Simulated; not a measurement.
# What other settings do to the phonons of K(110) slab, 5 layers, part 2 of 2

Which inputs matter for the phonons of K(110) slab, 5 layers, and which break the run?

DFT PBEsol, scalar-relativistic, plane waves, PAW.

So far, highest frequency on the path or at a solved wavevector (cm⁻¹): step 3 (phonons on a q mesh) 80.9.

## Step 5: Test: cold smearing 0.2 eV

The change under test: cold smearing 0.2 eV. Smearing changes how the states near the Fermi level or the gap screen a displacement.

input.yaml reads:

```yaml
crystal:
  lattice:
    - [2.4828484908, 3.7611690649, 0.0]
    - [-2.4828484908, 3.7611690649, 0.0]
    - [0.0, 0.0, 53.498429536]
  atoms:
    - { symbol: K, position: [0.0, 0.0, 0.1203417947] }
    - { symbol: K, position: [0.5, 0.5, 0.18986689] }
    - { symbol: K, position: [0.0, 0.0, 0.2602809114] }
    - { symbol: K, position: [0.5, 0.5, 0.3306949329] }
    - { symbol: K, position: [0.0, 0.0, 0.4002200282] }
  periodic: [true, true, false]
kpoints:
  mp_grid: { grid: [8, 8, 1] }
hamiltonian:
  xc: pbesol
scf:
  occupations: { method: cold, width: 0.2 }
output:
  eigenvalues: true
phonons:
  method: dfpt
  qmesh: [2, 2, 1]
  temperatures: { t_max: 1000, t_step: 50 }
  qpath:
    path: [[0.0, 0.0, 0.0], [0.5, 0.5, 0.0], [0.64105815, 0.35894185, 0.0]]
    npoints: 10
```

On the command line:

```console
$ dft run input.yaml --threads 8 --pin off --max-ram 14336MiB --backend cpu --events-out ev --progress --plain --runs-dir out
```

Numbers of over 12 decimals in the logs are rounded to 6 here.

The program printed:

```text
Warning: crystal.symmetry: narrowed to the stabiliser of the run's FFT grids — unitary ops 8 → 4. A phonons.method: dfpt run fills in the rows of the dynamical matrix that it does not solve by its symmetry operations, which is exact only for operations that map its FFT grids onto themselves: filled in by any other, the frequencies could depend on the order in which like atoms are typed, or, by more than the grids' own error, on where the crystal sits among the grids' points. Excluded: 4 operations. The run can therefore solve more perturbations, solve them on more k-points, or both, and cost more. [rest of the remark cut]
Engine: dft, aarch64-unknown-linux-gnu
Pseudopotentials: kind: paw
Pseudopotential: K, paw, valence charge 9, recommended cutoff 420 eV (normal), K.paw
Functional definition: PBEsol
  exchange = pbesol_x
  correlation = pbesol_c
Crystal: 5 atoms, lattice volume = 999.181 Å³
Basis set: ecut = 420 eV, 19631 PW (Γ), exchange–correlation on 64×64×720 points (8 copies of the dense FFT grid, shifted against one another)
Bands: 28, of which v1, the nominal top of the filled ones, is band 23 counted from 1 (22 counted from 0)
Symmetry: 8 space group operations
k-points: 21 of 64 (irreducible under 4 space group operations)
Non-local potential: K, projectors of the file, l = 0: 3, l = 1: 2, l = 2: 2
PAW form: soft (Blöchl's): semilocal exchange-correlation on the pseudo side does not see the compensation charge
PAW frozen core: K, regenerated for the run's functional, and the local potential with it (the file was generated under x = pbe(κ = 0.804, μ = 0.219515), c = pbe(β = 0.066725))
PAW one-centre angular grid: K, 110 points (default); XC on 64 Gauss nodes
Initial density: superposition of atomic densities (neutral atoms: chi_scale 0, normalization atom), corrected by the library's trained network
Initial wavefunctions: pseudopotential atomic-orbital guess
Functional: x = pbesol(κ = 0.804, μ = 0.123457), c = pbesol(β = 0.046)
SCF iter   1: F=—  HF=-7579.870779 eV  |F-HF|=—  |Δ(HF+E_count)|=         —  Δρ=9.00e-4  dr2=3.14e-1  ethr=1.77e-3  ⟨swp⟩=17.5  Hψ=9624  notcnv=0
automatic band count: the SCF goes on with 33 bands, as 28 were too few: they end inside the smearing window of the response
preconditioner: auto → LDOS  [metal: Δε(μ)=0.039 eV  Ē_g=2.549 eV  σ=0.200 eV  W_gap=0.14  n_scr=70 (ndim 8)  ℏωp=2.6 eV  f_vac=0.615  D(μ)=3.75/eV (n_scr^D=14)  β→1.0]
SCF iter   2: F=—  HF=-7579.855249 eV  |F-HF|=—  |Δ(HF+E_count)|=   1.55e-2  S|Δr|=    0.00e0  Δρ=2.98e-4  dr2=4.26e-3  ethr=6.98e-4  ⟨swp⟩=1.0  Hψ=861  notcnv=0
SCF iter   3: F=—  HF=-7579.854777 eV  |F-HF|=—  |Δ(HF+E_count)|=   4.71e-4  S|Δr|=    0.00e0  Δρ=1.33e-4  dr2=3.05e-4  ethr=9.46e-6  ⟨swp⟩=2.5  Hψ=1026  notcnv=0
SCF iter   4: F=—  HF=-7579.854783 eV  |F-HF|=—  |Δ(HF+E_count)|=   5.53e-6  S|Δr|=    0.00e0  Δρ=7.12e-5  dr2=8.45e-5  ethr=6.78e-7  ⟨swp⟩=2.0  Hψ=1008  notcnv=0
SCF iter   5: F=—  HF=-7579.854773 eV  |F-HF|=—  |Δ(HF+E_count)|=   9.96e-6  S|Δr|=    0.00e0  Δρ=2.21e-5  dr2=6.84e-6  ethr=1.88e-7  ⟨swp⟩=2.0  Hψ=938  notcnv=0
SCF iter   6: F=—  HF=-7579.854773 eV  |F-HF|=—  |Δ(HF+E_count)|=   1.81e-7  S|Δr|=    0.00e0  Δρ=3.60e-6  dr2=3.84e-7  ethr=1.52e-8  ⟨swp⟩=2.1  Hψ=1043  notcnv=0
SCF iter   7: F=—  HF=-7579.854875 eV  |F-HF|=—  |Δ(HF+E_count)|=   1.02e-4  S|Δr|=    0.00e0  Δρ=2.20e-6  dr2=6.72e-8  ethr=8.54e-10  ⟨swp⟩=2.3  Hψ=978  notcnv=0
SCF iter   8: F=—  HF=-7579.854875 eV  |F-HF|=—  |Δ(HF+E_count)|=   4.34e-9  S|Δr|=    0.00e0  Δρ=8.21e-7  dr2=7.80e-9  ethr=1.49e-10  ⟨swp⟩=2.0  Hψ=983  notcnv=0
SCF iter   9: F=—  HF=-7579.854875 eV  |F-HF|=—  |Δ(HF+E_count)|=  6.71e-10  S|Δr|=    0.00e0  Δρ=1.54e-7  dr2=5.82e-10  ethr=1.73e-11  ⟨swp⟩=2.0  Hψ=1113  notcnv=0
SCF iter  10: F=—  HF=-7579.854875 eV  |F-HF|=—  |Δ(HF+E_count)|=  9.05e-10  S|Δr|=    0.00e0  Δρ=4.00e-8  dr2=2.87e-11  ethr=1.29e-12  ⟨swp⟩=2.0  Hψ=994  notcnv=0
SCF iter  11: F=-7579.854875 eV  HF=-7579.854875 eV  |F-HF|=1.03e-10  |Δ(HF+E_count)|=  8.19e-12  S|Δr|=    0.00e0  Δρ=1.28e-8  dr2=2.57e-12  ethr=1.00e-12  ⟨swp⟩=21.0  Hψ=4384  notcnv=0
SCF 1 converged in 11 iterations: F = -7579.854875 eV  dr2 = 2.57e-12
[...]
phonons: the bands overlap, so this run is a metal and interpolates without the dipole-dipole term. If the crystal is really an insulator or semiconductor, its LO-TO splitting is missing
NSCF: frozen V_eff on 21 k-points
NSCF: frozen V_eff on 21 k-points
DFPT response loops at q = (0, 0, 0) (fractional): preconditioner auto → none (partly filled bands, converged f_vac=0.617); β = 0.50; Broyden in place of MSR1
NSCF: frozen V_eff on 68 k-points
DFPT response loops at q = (0, -0.5, 0) (fractional): mixed as the last ones told, above
```

Elapsed: 6.6 min, on 8 threads of Arm Neoverse V2, shared host; peak memory 4.8 GiB.

The run was cut off at the time limit after its SCF cycle had converged; no result of it is taken.

The program's message: “Warning: render”

## Step 6: Outcome

```json
{
 "highest optical mode at the zone centre (no LO-TO term), base": "75.8 cm⁻¹",
 "lowest optical zone-centre mode, base": "-7.1 cm⁻¹"
}
```

With Raman on, field off the run was refused at the start: Raman tensors without the field response. With cold smearing 0.2 eV the run was stopped at its time limit after 398 s, which says nothing on the setting. With no gap, or one that is small against the smearing, the frequencies hang on the k mesh and the smearing, most of all near Kohn anomalies. In a sheet or slab the interpolated bending branch near Γ is rough, since the rotational sum rule isn't imposed. An optical mode within 15 cm⁻¹ of zero is at the mercy of small errors in the force constants, and even its sign is uncertain. A phonon run warned that its eigensolver left some bands unconverged in a pass. The starting cell was built on a prototype and not taken from a measurement. These are harmonic frequencies at zero temperature: anharmonic shifts, linewidths and thermal expansion are left out.

[Logs are printed without paths, hosts, clocks, repeated set-up lines and the standing remarks that a program may print on its own settings, such as how far it seeks lower states.]

[Hosts, paths, dates, database ids (printed as entryN), source tags and the programs' standing remarks are cut or masked in the printed files.]
